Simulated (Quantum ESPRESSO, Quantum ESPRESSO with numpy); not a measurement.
# KMgBr3 (invented, perovskite type): polar coupling, polarons and model mobilities, part 2 of 2

Estimate the carrier mobilities of KMgBr3 (invented, perovskite type) from masses, dielectric constants, phonons and deformation potentials. The cell was relaxed beforehand at this level; its volume lies 0.3 % under that of the starting entry.

Quantum ESPRESSO 7.5; DFT PBE, scalar-relativistic, plane waves, GBRV ultrasoft pseudopotentials.

So far. Step 4 (Deformation potentials): One per cent more volume, by uniform scaling, moves the gap of 2.66 eV by -37 meV. Step 5 (Zone-centre phonons and dielectric response): The ε∞ is isotropic, 3.18. Mean Born charge (rows field, columns displacement), before the sum rule: K1 1.31, Mg2 2.46, Br3 -1.26 e.

## 6. Modes, infrared intensities and the static constant (continued)

Each mode apart, no LO-TO term. Infrared lines, with heights relative to the strongest:

| position (cm⁻¹) | lines merged | label | IR intensity, relative |
| --- | --- | --- | --- |
| 29 | 3 | T_1u G_15 G_4- I | 27 |
| 44 | 3 | T_2u G_25 G_5- | 0.0 |
| 84 | 3 | T_1u G_15 G_4- I | 16 |
| 188 | 3 | T_1u G_15 G_4- I | 100 |

ε₀ (ions relaxed, fixed cell):

```
33.52  0.00  0.00
 0.00 33.52  0.00
 0.00  0.00 33.52
```

The highest mode in this list at Γ, 188.1 cm⁻¹, has its largest share on Mg (58 % of the kinetic energy). The infrared spectrum is led by the line at 188 cm⁻¹ (T_1u G_15 G_4- I), followed by 29 (T_1u G_15 G_4- I) and 84 (T_1u G_15 G_4- I).

## 7. Zone-centre modes with the field of longitudinal waves

dynmat.in

```
&INPUT
  fildyn = 'g.dyn'
  asr    = 'simple'
  fileig = 'dynmat.eig'
  q(1)   = 1.0
  q(2)   = 0.0
  q(3)   = 0.0
/
```

Command:

```sh
$ dynmat.x -in dynmat.in > dynmat.out
```

The program printed:

```text
[banner, memory and clock lines left out]
Program DYNMAT v.7.5

     Reading Dynamical Matrix from file g.dyn
     ...Force constants read
     ...epsilon and Z* read

     Polarizability (A^3 units)
     multiply by 0.579227 for Clausius-Mossotti correction
        26.619943    0.000000    0.000000
         0.000000   26.619943    0.000000
         0.000000    0.000000   26.619943

     IR activities are in (D/A)^2/amu units

# mode   [cm-1]    [THz]      IR
    1     -0.00   -0.0000    0.0000
    2      0.00    0.0000    0.0000
    3      0.00    0.0000    0.0000
[...]
freq (    6) =       1.321054 [THz] =      44.065604 [cm-1]
[...]
freq (    7) =       1.321054 [THz] =      44.065604 [cm-1]
[...]
freq (    8) =       1.321054 [THz] =      44.065604 [cm-1]
[...]
freq (   14) =       5.639053 [THz] =     188.098560 [cm-1]
[...]
freq (   15) =       7.744765 [THz] =     258.337539 [cm-1]
[...]
(  0.021844   0.000000     0.000000   0.000000    -0.000000   0.000000   )
 (  0.317149   0.000000    -0.000000   0.000000     0.000000   0.000000   )
 **************************************************************************
```

The job ended after 0.77 s (1 thread of Intel Xeon Platinum 8488C (Sapphire Rapids), shared host; peak memory 0.14 GiB).

## 8. Polaron and mobility models

The masses and dielectric data now enter closed formulas: Feynman's polaron for polar coupling.

This step: DFT PBE, scalar-relativistic, plane waves, GBRV ultrasoft pseudopotentials (Quantum ESPRESSO with numpy post-processing).

Numbers from this step:

- electron hydrogenic level: 3.27 meV, effective-mass donor or acceptor, conductivity mass and static constant
- electron bohr radius: 65.7 Å
- hole hydrogenic level: 18.7 meV, effective-mass donor or acceptor, conductivity mass and static constant
- hole bohr radius: 11.5 Å
- Wannier exciton binding: 310, 2.78 meV, with eps_inf and with eps_static

Isotropic Froehlich model, one effective LO mode; binding, v, w, mass and radius near 0 K, while the mobility takes v and w at 300 K. Polarons, by row:

| carrier | Froehlich alpha | alpha hw (meV) | Feynman binding energy (meV) | v | w | model mass v²/w² (band masses) | radius (Å) | Hellwarth mobility at 300 K (cm²/Vs) |
| --- | --- | --- | --- | --- | --- | --- | --- | --- |
| electron | 3.45 | 86.4 | 91.5 | 3.48 | 2.42 | 2.07 | 30.6 | 20.7 |
| hole | 11.3 | 284 | 417 | 16.6 | 1.14 | 210 | 3.08 | 0.131 |

Polar modes alone. Electron mobility, Hellwarth polaron against temperature:

| temperature (K) | electron mobility, Hellwarth polaron (cm²/Vs) |
| --- | --- |
| 100 | 78.2 |
| 150 | 38.4 |
| 200 | 27.8 |
| 300 | 20.7 |
| 400 | 17.9 |
| 500 | 16.3 |
| 700 | 14.3 |

Polar modes alone. Hole mobility, Hellwarth polaron against temperature:

| temperature (K) | hole mobility, Hellwarth polaron (cm²/Vs) |
| --- | --- |
| 100 | 3.05 |
| 150 | 0.622 |
| 200 | 0.257 |
| 300 | 0.131 |
| 400 | 0.12 |
| 500 | 0.13 |
| 700 | 0.159 |

Formulas: α = (e²/4πε₀ħ)(1/ε∞ − 1/ε₀)√(m/2ħω) with the density-of-states mass of one valley; Feynman's variational v and w at temperature (Ōsaka), with Hellwarth's mobility on the conductivity mass; acoustic rate ∝ D² kT g(E)/C; Brooks–Herring impurities; elastic rates added at each energy, and the polar term solved with its in-scattering on Rode's ladder of energies E ± ħω; hydrogenic level 13.6 eV · m/ε₀² on the conductivity mass.

The models took:

| Property | Result |
| --- | --- |
| masses from | DFT PBE, scalar-relativistic, plane waves, GBRV ultrasoft pseudopotentials  |
| coupling from | DFT PBE, scalar-relativistic, plane waves, GBRV ultrasoft pseudopotentials  |
| ε∞ | 3.179  |
| ε static | 33.52  |
| LO energy | 25.06 meV, effective (Hellwarth-Biaggio B) |
| longitudinal modulus | 44.4 GPa |
| potential reference | deepest semicore band  |
| electron DOS mass | 0.27 m_e, one valley and band |
| electron conductivity mass | 0.27 m_e |
| electron valleys or bands | 1  |
| hole DOS mass | 2.92 m_e, one valley and band |
| hole conductivity mass | 1.55 m_e |
| hole valleys or bands | 3  |

## 9. Outcome

```
electron polaron          : α = 3.45, binding 91.5 meV, Hellwarth mobility (polar modes) 20.7 cm²/Vs at 300 K
hole polaron              : α = 11.3, binding 417 meV, Hellwarth mobility (polar modes) 0.131 cm²/Vs at 300 K
electron hydrogenic level : 3.27 meV, effective-mass donor or acceptor, conductivity mass and static constant
electron bohr radius      : 65.7 Å
hole hydrogenic level     : 18.7 meV, effective-mass donor or acceptor, conductivity mass and static constant
hole bohr radius          : 11.5 Å
Wannier exciton binding   : 310, 2.78 meV, with eps_inf and with eps_static
```

What this shows: The electron couples with intermediate strength. The hole couples strongly (α over 6): the continuum model fails near the lattice spacing, and a small polaron is likely. No relaxation-time mobility is given for the electron: its polar coupling is too strong for a scattering picture. No relaxation-time mobility is given for the hole: its polar coupling is too strong for a scattering picture. The continuum model cannot tell whether a carrier traps itself on a few atoms, as holes do in many halides and oxides. The polaron radius of the hole lies under the size of the cell, where the continuum picture fails. These are closed-form models on parabolic, isotropic bands, good for trends. They leave out intervalley, optical deformation and piezoelectric scattering, so where polar coupling is weak the mobilities can be several times too high, for holes up to ten times. Semilocal functionals usually give gaps that are too small, and light masses that are too light along with them. Spin–orbit coupling is left out, which can shift and split bands of the heavier elements. The structure was built on a prototype and is not known to exist; its stability against other structures was not tested.

[Launcher and loader lines and one remark on files are left out of these logs.]

[Logs are printed without paths, hosts, clocks, repeated set-up lines and the standing remarks that a program may print on its own settings, such as how far it seeks lower states.]

[Hosts, paths, dates, database ids (printed as entryN), source tags and the programs' standing remarks are cut or masked in the printed files.]
